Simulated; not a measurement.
# Au/LiH/Au: the effect of an inserted layer

The clean Au/LiH/Au junction against two with a changed interface. Both electrodes are Au fcc(111); the barrier is LiH rock salt(111) (Li and Li faces). In the first transport cell, after relaxation, the nearest pair of electrode and barrier is Au–Li at 2.46 Å, along the normal, at the lower face and Au–Li at 2.46 Å, along the normal, at the upper one. Added layers are forced onto the same net, whatever their own spacing. All share a net of side 2.942 Å, which strains the lower electrode by +0.0 % and the barrier by +3.8 %, against typed lattice constants near PBE's. The first steps treat the bulk electrodes alone.

Program: an electronic-structure code. Level of theory: PBE DFT, plane waves, PAW files, in the first sound run; inputs show where later runs differ. Results are calculated unless marked as measured.

Most raw output is cut from this account.

## 1. The structure

It takes space group Fm-3m (No. 225, cubic). The conventional cell has a = 4.160 Å, b = 4.160 Å, c = 4.160 Å, α = 90.00°, β = 90.00°, γ = 90.00°. Au has 12 Au at 2.94 Å nearest.

As a file:

```cif
data_structure
_symmetry_space_group_name_H-M 'P 1'
_symmetry_Int_Tables_number 1
_cell_length_a 2.9420
_cell_length_b 2.9420
_cell_length_c 7.2046
_cell_angle_alpha 90.000
_cell_angle_beta 90.000
_cell_angle_gamma 120.000
_cell_volume 54.00
loop_
_atom_site_label
_atom_site_type_symbol
_atom_site_fract_x
_atom_site_fract_y
_atom_site_fract_z
_atom_site_occupancy
Au1 Au 0.00000 0.00000 0.00000 1
Au2 Au 0.33333 0.66667 0.33333 1
Au3 Au 0.66667 0.33333 0.66667 1
```

## 2. The strained electrode

The electrode is held to the junction's net and relaxed along the normal; its spacing is used for the ideal lead layers.

File input.yaml:

```yaml
crystal:
  lattice:
    - [2.942, 0.0, 0.0]
    - [-1.471, 2.5478467379, 0.0]
    - [0.0, 0.0, 7.2045841348]
  atoms:
    - { symbol: Au, position: [0.0, 0.0, 0.0] }
    - { symbol: Au, position: [0.3333333333, 0.6666666667, 0.3333333333] }
    - { symbol: Au, position: [0.6666666667, 0.3333333333, 0.6666666667] }
kpoints:
  mp_grid: { grid: [18, 18, 4] }
scf:
  occupations: { method: fermi_dirac, width: 0.1 }
  max_iter: 150
hamiltonian:
  xc: pbe
relax:
  f_tol: 0.01
  max_steps: 40
  cell: { fix: [a, b, angles] }
```

Launch:

```console
$ dft run input.yaml --threads 4 --pin off --max-ram 10240MiB --backend cpu --events-out ev --progress --plain --runs-dir out
```

Run time: 6.9 s. Hardware: 4 threads of Arm Neoverse V2, shared host; peak memory 0.52 GiB.

The steps of the relaxation:

| step | energy less that of the first step (eV) | largest force component (eV/Å) | pressure (GPa) | volume (Å³) |
| --- | --- | --- | --- | --- |
| 1 | 0.0000 | 0.0000 | -0.19 | 54.00 |
| 2 | -0.0002 | 0.0000 | 0.34 | 53.80 |
| 3 | -0.0002 | 0.0000 | 0.13 | 53.88 |
| 4* | -0.0002 | 0.0000 | 0.13 | 53.88 |

Relaxation steps marked * repeat the geometry before them on a plane-wave basis chosen anew for their cell, so energy and pressure can jump there.

Forces are held to the 36 operations that the run works with; a distortion that breaks them can't arise in this run.

| cell as run | before | after | change |
| --- | --- | --- | --- |
| a (Å) | 2.942 | 2.942 | -0.0 % |
| b (Å) | 2.942 | 2.942 | -0.0 % |
| c (Å) | 7.205 | 7.188 | -0.2 % |
| volume (Å³/atom) | 18.00 | 17.96 | -0.2 % |

Final coordinates:

```xyz
3
Lattice="2.9420 0.0000 0.0000 -1.4710 2.5478 0.0000 0.0000 0.0000 7.1879" Properties=species:S:1:pos:R:3 pbc="T T T"
Au    0.0000    0.0000    0.0000
Au    0.0000    1.6986    2.3960
Au    1.4710    0.8493    4.7919
```

Numbers from this step:

```yaml
free_energy: -39447.9962 eV
fermi_energy: 19.23 eV
pressure: 0.1306 GPa
```

## 3. Relaxing the interfaces, 17 atoms, spin none

System of this step: Au/LiH/Au. The cell holds 17 atoms: 8 Au, 5 Li and 4 H. Cell: a = 2.942 Å, b = 2.942 Å, c = 44.806 Å, α = 90.0°, β = 90.0°, γ = 120.0°. Vacuum lies along c.

The starting distances are typed guesses, too rough for a quantity that is exponential in distance. A short slab in vacuum serves: only the barrier and the layers next to it are taken over, and later cells can add or drop layers in the barrier's middle. The dipole correction removes the field that unlike faces would set up across the vacuum.

File input.yaml:

```yaml
crystal:
  lattice:
    - [2.942, 0.0, 0.0]
    - [-1.471, 2.5478467379, 0.0]
    - [0.0, 0.0, 44.8063831749]
  atoms:
    - { symbol: Au, position: [0.0, 0.0, 0.1785459891] }
    - { symbol: Au, position: [0.33333333, 0.66666667, 0.2321438891] }
    - { symbol: Au, position: [0.66666667, 0.33333333, 0.2857417891] }
    - { symbol: Au, position: [0.0, 0.0, 0.3393396891] }
    - { symbol: Li, position: [0.0, 0.0, 0.3993757779] }
    - { symbol: H, position: [0.33333333, 0.66666667, 0.4245318334] }
    - { symbol: Li, position: [0.66666667, 0.33333333, 0.4496878889] }
    - { symbol: H, position: [0.0, 0.0, 0.4748439445] }
    - { symbol: Li, position: [0.33333333, 0.66666667, 0.5] }
    - { symbol: H, position: [0.66666667, 0.33333333, 0.5251560555] }
    - { symbol: Li, position: [0.0, 0.0, 0.5503121111] }
    - { symbol: H, position: [0.33333333, 0.66666667, 0.5754681666] }
    - { symbol: Li, position: [0.66666667, 0.33333333, 0.6006242221] }
    - { symbol: Au, position: [0.66666667, 0.33333333, 0.6606603109] }
    - { symbol: Au, position: [0.0, 0.0, 0.7142582109] }
    - { symbol: Au, position: [0.33333333, 0.66666667, 0.7678561109] }
    - { symbol: Au, position: [0.66666667, 0.33333333, 0.8214540109] }
kpoints:
  mp_grid: { grid: [12, 12, 1] }
scf:
  occupations: { method: fermi_dirac, width: 0.1 }
  max_iter: 150
hamiltonian:
  xc: pbe
efield:
  axis: 3
  dipole_correction: true
relax:
  f_tol: 0.04
  max_steps: 60
output:
  forces: true
```

It took 40 s on 4 threads; peak memory 1.2 GiB; 2.6 min of CPU time.

Step by step:

| step | energy less that of the first step (eV) | largest force component (eV/Å) |
| --- | --- | --- |
| 1 | 0.0000 | 0.6001 |
| 2 | -0.0330 | 0.6950 |
| 3 | -0.1322 | 0.0976 |
| 4 | -0.1380 | 0.0144 |

Forces are held to the 6 operations that the run works with; a distortion that breaks them can't arise in this run.

The atoms that moved most (Å):

| atom | dx | dy | dz | length |
| --- | --- | --- | --- | --- |
| Au4 | 0.000 | 0.000 | 0.133 | 0.133 |
| Au14 | 0.000 | 0.000 | -0.133 | 0.133 |
| H12 | 0.000 | 0.000 | 0.098 | 0.098 |
| H6 | 0.000 | 0.000 | -0.098 | 0.098 |
| Li13 | 0.000 | 0.000 | 0.092 | 0.092 |
| Li5 | 0.000 | 0.000 | -0.092 | 0.092 |
| Au16 | 0.000 | 0.000 | -0.079 | 0.079 |
| Au2 | 0.000 | 0.000 | 0.079 | 0.079 |

Numbers from this step:

```
free energy               : -106284.4540 eV
Fermi energy              : 7.340 eV
work function, upper face : 5.197 eV
work function, lower face : 5.197 eV
dipole moment             : -1.28e-7 e·Å
dipole field              : -6.90e-8 V/Å
```

The largest force component on a free atom ends at 0.014 eV/Å. The work functions of the outer faces are 5.20 and 5.20 eV.

## 4. Transmission over a wide range of energy, inserted clean, atomic planes in the barrier 9

This step: PBE DFT, plane waves, PAW files; ballistic transmission by layer matching between semi-infinite leads.

System of this step: Au/LiH/Au. The cell holds 25 atoms: 16 Au, 5 Li and 4 H. Its edges and angles: a = 2.942 Å, b = 2.942 Å, c = 61.835 Å, α = 90.0°, β = 90.0°, γ = 120.0°. Regions: left electrode, 8 atoms (8 Au); barrier, 9 atoms (5 Li and 4 H); right electrode, 8 atoms (8 Au). Vacuum lies along c.

The relaxed core is set between ideal electrode layers (this cell holds 9 atomic planes between the electrodes; where that differs from the relaxed slab, whole periods were copied in or cut out without a new relaxation), which the solver continues as semi-infinite leads. A wide energy window on a coarse mesh (18×18) shows where the Fermi level lies against the barrier's bands; the projected density of states shows how far the metals' states reach in.

File input.yaml:

```yaml
crystal:
  lattice:
    - [2.942, 0.0, 0.0]
    - [-1.471, 2.5478467379, 0.0]
    - [0.0, 0.0, 61.8352664678]
  atoms:
    - { symbol: Au, position: [0.66666667, 0.33333333, 0.113204008] }
    - { symbol: Au, position: [0.0, 0.0, 0.1519516168] }
    - { symbol: Au, position: [0.33333333, 0.66666667, 0.1906992256] }
    - { symbol: Au, position: [0.66666667, 0.33333333, 0.2294468345] }
    - { symbol: Au, position: [0.0, 0.0, 0.2681944433] }
    - { symbol: Au, position: [0.33333333, 0.66666667, 0.3069420521] }
    - { symbol: Au, position: [0.66666667, 0.33333333, 0.3456896609] }
    - { symbol: Au, position: [0.0, 0.0, 0.3857368071] }
[... 13 atom lines left out ...]
    - { symbol: Au, position: [0.0, 0.0, 0.7705531655] }
    - { symbol: Au, position: [0.33333333, 0.66666667, 0.8093007744] }
    - { symbol: Au, position: [0.66666667, 0.33333333, 0.8480483832] }
    - { symbol: Au, position: [0.0, 0.0, 0.886795992] }
kpoints:
  mp_grid: { grid: [12, 12, 1] }
scf:
  occupations: { method: fermi_dirac, width: 0.1 }
  max_iter: 150
hamiltonian:
  xc: pbe
output:
  transmission:
    kmesh: [18, 18]
    e_range: [-2.5, 2.5]
    de: 0.1
    leads: [[3, 4], [21, 22]]
  dos: { projected: true, e_range: [-6, 5], de: 0.05 }
  write_potential: true
  write_density: true
  volumetric_format: npy
```

Wall time 82 s (4 threads); peak memory 3 GiB.

Numbers from this step:

| Item | Value |
| --- | --- |
| free energy | -211479.1366 eV |
| Fermi energy | 11.46 eV |
| level to which the leads are filled | 0 eV from the Fermi level |
| transmission at the Fermi level (a spin, zone mean) | 0.02459 |
| channels of the lower lead | 0.8056 |
| channels of the upper lead | 0.8056 |
| potential step in the lower lead | 22.1 meV |
| potential step in the upper lead | 22.1 meV |

One spin. Table of transmission, zone mean by energy, zero at the Fermi level:

| energy (eV) | transmission, zone mean |
| --- | --- |
| -2.50 | 0.00125 |
| -2.40 | 1.4e-4 |
| -2.20 | 1.0e-4 |
| -2.10 | 9.3e-5 |
| -2.00 | 8.4e-5 |
| -1.80 | 8.9e-5 |
| -1.70 | 1.9e-4 |
| -1.60 | 1.7e-4 |
| -1.40 | 1.5e-4 |
| -1.30 | 1.7e-4 |
| -1.10 | 2.4e-4 |
| -1.00 | 3.4e-4 |
| -0.90 | 4.9e-4 |
| -0.70 | 6.0e-4 |
| -0.60 | 7.3e-4 |
| -0.50 | 0.00115 |
| -0.30 | 0.00407 |
| -0.20 | 0.00729 |
| -0.10 | 0.0138 |
| 0.00 | 0.0246 |
| 0.10 | 0.0378 |
| 0.20 | 0.0488 |
| 0.30 | 0.0568 |
| 0.50 | 0.0915 |
| 0.60 | 0.116 |
| 0.70 | 0.152 |
| 0.90 | 0.169 |
| 1.00 | 0.169 |
| 1.10 | 0.210 |
| 1.30 | 0.229 |
| 1.40 | 0.228 |
| 1.60 | 0.292 |
| 1.70 | 0.307 |
| 1.80 | 0.315 |
| 2.00 | 0.252 |
| 2.10 | 0.287 |
| 2.20 | 0.278 |
| 2.40 | 0.320 |
| 2.50 | 0.340 |

One spin. Open channels, zone mean against energy, zero at the Fermi level:

| energy (eV) | lower lead | upper lead |
| --- | --- | --- |
| -2.50 | 1.83 | 1.80 |
| -2.30 | 1.76 | 1.76 |
| -2.20 | 1.91 | 1.91 |
| -2.00 | 1.98 | 1.98 |
| -1.80 | 1.06 | 1.06 |
| -1.60 | 0.540 | 0.540 |
| -1.50 | 0.522 | 0.522 |
| -1.30 | 0.577 | 0.577 |
| -1.10 | 0.614 | 0.614 |
| -0.90 | 0.670 | 0.670 |
| -0.80 | 0.670 | 0.670 |
| -0.60 | 0.676 | 0.676 |
| -0.40 | 0.713 | 0.713 |
| -0.30 | 0.824 | 0.824 |
| -0.10 | 0.806 | 0.806 |
| 0.00 | 0.806 | 0.806 |
| 0.10 | 0.806 | 0.806 |
| 0.30 | 0.806 | 0.806 |
| 0.40 | 0.806 | 0.806 |
| 0.60 | 0.861 | 0.861 |
| 0.80 | 0.880 | 0.880 |
| 0.90 | 0.880 | 0.880 |
| 1.10 | 0.880 | 0.880 |
| 1.30 | 0.870 | 0.870 |
| 1.50 | 0.870 | 0.870 |
| 1.60 | 0.907 | 0.907 |
| 1.80 | 0.889 | 0.889 |
| 2.00 | 0.889 | 0.889 |
| 2.20 | 0.796 | 0.796 |
| 2.30 | 0.796 | 0.796 |
| 2.50 | 0.815 | 0.815 |

Transmission over k1 and k2. At 0.0000 eV from the Fermi level; zeros and values more than six decades under the largest are shown at that floor.

log10 of the mean of each cell; the least values stand at a floor. Values, 12 rows by 16 columns:
```
-0.6 -1.5 -2.3 -2.9 -3.4 -3.4 -2.9 -2.2 -1.2 -0.7 -1.7 -6.2 -6.2 -6.2 -6.2 -6.2
-1.5 -2.4 -2.9 -3.2 -3.4 -3.4 -3.4 -3.2 -2.8 -2.0 -1.7 -2.4 -6.2 -6.2 -6.2 -6.2
-3.2 -3.3 -3.4 -3.3 -3.3 -3.2 -3.2 -3.2 -3.3 -3.3 -3.3 -3.3 -3.4 -4.1 -6.2 -6.2
-2.2 -3.4 -3.5 -3.3 -3.2 -3.0 -2.9 -2.9 -3.0 -3.2 -3.3 -3.5 -3.3 -2.4 -2.8 -6.2
-0.8 -2.5 -3.3 -3.3 -3.1 -2.9 -2.7 -2.8 -2.8 -2.8 -3.0 -3.2 -3.3 -2.9 -1.3 -0.9
-0.3 -1.5 -2.9 -3.3 -3.2 -2.9 -2.7 -3.6 -4.1 -3.0 -2.8 -3.0 -3.3 -3.2 -2.4 -0.9
-0.6 -0.7 -1.6 -3.0 -3.3 -3.2 -2.9 -2.7 -3.1 -2.9 -2.7 -2.9 -3.2 -3.3 -3.2 -2.2
-1.5 -2.2 -1.7 -2.4 -3.4 -3.4 -3.2 -3.0 -2.8 -2.7 -2.8 -2.9 -3.2 -3.4 -3.4 -3.0
-3.2 -6.2 -6.2 -3.7 -3.4 -3.4 -3.4 -3.3 -3.2 -3.1 -3.1 -3.1 -3.2 -3.3 -3.4 -3.4
-2.2 -6.2 -6.2 -6.2 -3.9 -2.4 -2.6 -3.1 -3.3 -3.3 -3.4 -3.4 -3.3 -3.3 -3.2 -2.8
-0.8 -6.2 -6.2 -6.2 -6.2 -6.2 -1.4 -0.9 -1.7 -2.5 -3.1 -3.5 -3.4 -3.0 -2.4 -1.7
-0.3 -0.7 -1.4 -2.4 -3.4 -2.4 -1.3 -0.5 -0.4 -0.7 -1.4 -2.4 -3.2 -2.3 -1.3 -0.6
```
Columns: k1 (b1) from -0.5 to 0.444; rows upwards: k2 (b2) from -0.5 to 0.444.

Open channels of the lower lead over k1 and k2. At 0.0000 eV from the Fermi level.

Ten even steps from '0' (0.00) to '9' (1.00):
```
999999999990000000
999999999999000000
999999999999900000
999999999999990000
999999999999999000
999999999999999900
999999999999999990
999999990099999999
999999990009999999
999999999009999999
909999999999999999
900999999999999999
900099999999999999
900009999999999999
900000999999999999
900000099999999999
900000009999999999
999999999999999999
```
Columns: k1 (b1) from -0.5 to 0.444; rows upwards: k2 (b2) from -0.5 to 0.444.

Projected DOS an atom over height of the atomic layer and energy from the Fermi level. Layers: Au Au Au Au Au Au Au Au Li H Li H Li H Li H Li Au Au Au Au Au Au Au Au; projections on atoms miss part of the total, and the computed bands can run out at the top of the range; a column is the mean of 2 neighbouring layers, the last of those left over.

Values in states/eV, 22 rows by 13 columns, each cell a mean:
```
0.10 0.09 0.09 0.08 0.07 0.08 0.09 0.08 0.09 0.09 0.09 0.09 0.10
0.15 0.12 0.11 0.10 0.08 0.10 0.09 0.10 0.10 0.11 0.11 0.12 0.19
0.18 0.18 0.17 0.14 0.13 0.13 0.12 0.13 0.17 0.16 0.18 0.17 0.19
0.17 0.20 0.23 0.19 0.08 0.10 0.10 0.09 0.16 0.21 0.21 0.19 0.15
0.18 0.22 0.22 0.28 0.14 0.18 0.19 0.19 0.27 0.23 0.22 0.21 0.17
0.16 0.19 0.17 0.20 0.12 0.19 0.21 0.19 0.22 0.18 0.19 0.17 0.15
0.21 0.17 0.17 0.17 0.15 0.15 0.15 0.16 0.22 0.16 0.16 0.20 0.19
0.21 0.21 0.21 0.18 0.11 0.05 0.04 0.05 0.19 0.19 0.20 0.22 0.21
0.24 0.22 0.22 0.19 0.08 0.01 0.01 0.02 0.16 0.22 0.22 0.23 0.25
0.26 0.23 0.24 0.22 0.06 0.01 0.01 0.01 0.16 0.24 0.23 0.24 0.27
0.27 0.25 0.26 0.25 0.05 0.00 0.00 0.01 0.16 0.27 0.25 0.26 0.29
0.28 0.26 0.26 0.26 0.04 0.00 0.00 0.01 0.15 0.27 0.26 0.25 0.31
0.33 0.30 0.30 0.29 0.03 0.00 0.00 0.01 0.16 0.30 0.30 0.30 0.37
1.92 1.86 1.73 1.06 0.02 0.00 0.00 0.00 0.37 1.55 1.77 1.95 1.89
2.58 1.98 2.21 2.09 0.02 0.00 0.00 0.01 0.84 2.44 2.05 2.14 2.82
2.41 1.94 1.84 2.50 0.03 0.00 0.00 0.01 1.26 2.13 1.97 1.84 3.03
2.15 2.09 2.11 2.46 0.07 0.07 0.07 0.06 1.48 2.05 2.06 1.93 2.58
2.56 2.06 2.00 2.50 0.21 0.32 0.32 0.20 1.51 2.00 2.04 2.06 3.08
2.53 2.84 2.92 3.01 0.34 0.23 0.22 0.33 1.74 2.78 2.88 2.78 2.29
1.73 2.16 2.09 2.08 0.31 0.27 0.28 0.29 1.19 1.98 2.11 2.04 1.56
1.53 1.44 1.45 1.67 0.29 0.31 0.32 0.28 0.90 1.54 1.50 1.56 1.29
1.74 1.86 1.90 1.89 0.24 0.20 0.21 0.23 0.91 2.01 1.86 2.05 1.26
```
Columns: height of the atomic layer (Å) from 8.2 to 54.8 (not evenly spaced); rows upwards: energy from the Fermi level (eV) from -6 to 5.

At the Fermi level the transmission is 0.025, as a zone mean for one spin on this coarse mesh. At the Fermi level the layers of this cell's barrier hold from 0.0031 to 0.099 states an eV and atom. In the worse lead the potential repeats within 22 meV, which the program lets pass.

## 5. Conductance on a fine mesh, inserted clean, atomic planes in the barrier 9

The conductance needs T(E) within ten thermal energies of the Fermi level, on steps under 1.5 kT, and a finer mesh (36×36), since the current can rest on few wavevectors.

Changes to input.yaml since step 4:

```diff
@@ -40,9 +40,5 @@
   transmission:
-    kmesh: [18, 18]
-    e_range: [-2.5, 2.5]
-    de: 0.1
+    kmesh: [36, 36]
+    e_range: [-0.26, 0.27]
+    de: 0.0375
     leads: [[3, 4], [21, 22]]
-  dos: { projected: true, e_range: [-6, 5], de: 0.05 }
-  write_potential: true
-  write_density: true
-  volumetric_format: npy
```

The job ended after 2 min (4 threads; peak memory 2.5 GiB; 5.9 min of CPU time).

This step gave:

```
transmission at the Fermi level (a spin, zone mean) : 0.02623
channels of the lower lead                          : 0.7894
channels of the upper lead                          : 0.7894
ballistic conductance of the lower lead             : 8.15e14 S/m²
ballistic conductance of the upper lead             : 8.15e14 S/m²
junction conductance                                : 2.68e13 S/m²
error estimates by source, in the log's order       : 0.2, 0, 16.4, 28.4, 44.3 %
resistance-area product beyond the leads            : 0.03610 Ω um²
```

One spin. The transmission, zone mean by energy, zero at the Fermi level:

| energy (eV) | transmission, zone mean |
| --- | --- |
| -0.260 | 0.00466 |
| -0.223 | 0.00591 |
| -0.185 | 0.00748 |
| -0.147 | 0.00942 |
| -0.110 | 0.0118 |
| -0.072 | 0.0148 |
| -0.035 | 0.0189 |
| 0.003 | 0.0262 |
| 0.040 | 0.0331 |
| 0.077 | 0.0384 |
| 0.115 | 0.0441 |
| 0.152 | 0.0527 |
| 0.190 | 0.0583 |
| 0.228 | 0.0630 |
| 0.265 | 0.0675 |

One spin. The open channels, zone mean by energy, zero at the Fermi level:

| energy (eV) | lower lead | upper lead |
| --- | --- | --- |
| -0.260 | 0.785 | 0.785 |
| -0.223 | 0.785 | 0.785 |
| -0.185 | 0.785 | 0.780 |
| -0.147 | 0.780 | 0.780 |
| -0.110 | 0.780 | 0.780 |
| -0.072 | 0.780 | 0.780 |
| -0.035 | 0.789 | 0.789 |
| 0.003 | 0.789 | 0.789 |
| 0.040 | 0.789 | 0.789 |
| 0.077 | 0.789 | 0.789 |
| 0.115 | 0.808 | 0.808 |
| 0.152 | 0.836 | 0.836 |
| 0.190 | 0.836 | 0.836 |
| 0.228 | 0.836 | 0.836 |
| 0.265 | 0.831 | 0.831 |

Transmission over k1 and k2. At 0.0025 eV from the Fermi level; zeros and values more than six decades under the largest are shown at that floor.

log10 of the mean of each cell; the least values stand at a floor. Values, 12 rows by 16 columns:
```
-0.5 -1.3 -2.2 -3.0 -3.5 -3.0 -2.3 -1.3 -0.6 -0.6 -6.2 -6.2 -6.2 -6.2 -6.2 -0.7
-1.6 -2.5 -3.0 -3.3 -3.4 -3.5 -3.4 -3.1 -2.7 -1.9 -1.9 -3.4 -6.2 -6.2 -6.2 -6.2
-3.0 -3.3 -3.3 -3.3 -3.3 -3.2 -3.2 -3.3 -3.3 -3.3 -3.2 -3.1 -4.7 -6.2 -6.2 -6.2
-2.6 -3.5 -3.5 -3.3 -3.1 -3.0 -2.9 -2.9 -3.1 -3.2 -3.4 -3.5 -3.2 -2.7 -6.2 -6.2
-1.3 -2.9 -3.4 -3.3 -3.1 -2.8 -2.7 -2.7 -2.7 -2.9 -3.1 -3.4 -3.3 -2.3 -1.4 -0.9
-0.5 -1.9 -3.1 -3.3 -3.1 -2.8 -2.7 -3.8 -3.6 -2.8 -2.8 -3.1 -3.3 -3.1 -1.9 -0.5
-0.4 -0.8 -2.4 -3.3 -3.3 -3.1 -2.8 -2.8 -3.3 -2.9 -2.7 -3.0 -3.2 -3.3 -2.8 -1.2
-1.7 -2.2 -1.9 -2.9 -3.4 -3.3 -3.1 -2.9 -2.7 -2.7 -2.8 -3.0 -3.2 -3.4 -3.4 -2.5
-3.3 -6.2 -6.2 -3.2 -3.6 -3.5 -3.4 -3.2 -3.1 -3.0 -3.0 -3.1 -3.2 -3.4 -3.5 -3.4
-2.7 -6.2 -6.2 -6.2 -3.6 -2.6 -2.9 -3.2 -3.3 -3.3 -3.3 -3.3 -3.3 -3.3 -3.2 -2.8
-1.3 -6.2 -6.2 -6.2 -6.2 -2.7 -1.4 -1.6 -2.5 -3.1 -3.4 -3.5 -3.4 -3.0 -2.5 -1.7
-0.3 -0.9 -1.9 -3.1 -3.7 -2.4 -0.9 -0.4 -0.5 -1.0 -1.9 -2.9 -3.2 -2.2 -1.3 -0.5
```
Columns: k1 (b1) from -0.5 to 0.472; rows upwards: k2 (b2) from -0.5 to 0.472.

G = 2.7e13 S/m² (1/G = 0.0373 Ω µm²). The largest error estimate is 44 %, from the leads' distance from neutrality. In the worse lead the potential repeats within 22 meV, which the program lets pass, though it still puts 28 % of error on the junction's conductance through them. By hand, Landauer's formula with T at one energy: G = (e²/h) ΣT / A = 3.874e-5 S × 0.0525 / 7.496 Å² = 2.7e13 S/m², with T summed over both spins. The printed value averages T over the Fermi window and is 0.99 times this.

[end of part 1 of 3]

[Logs are printed without paths, hosts, clocks, repeated set-up lines and the standing remarks that a program may print on its own settings, such as how far it seeks lower states.]

[Hosts, paths, dates, database ids (printed as entryN), source tags and the programs' standing remarks are cut or masked in the printed files.]
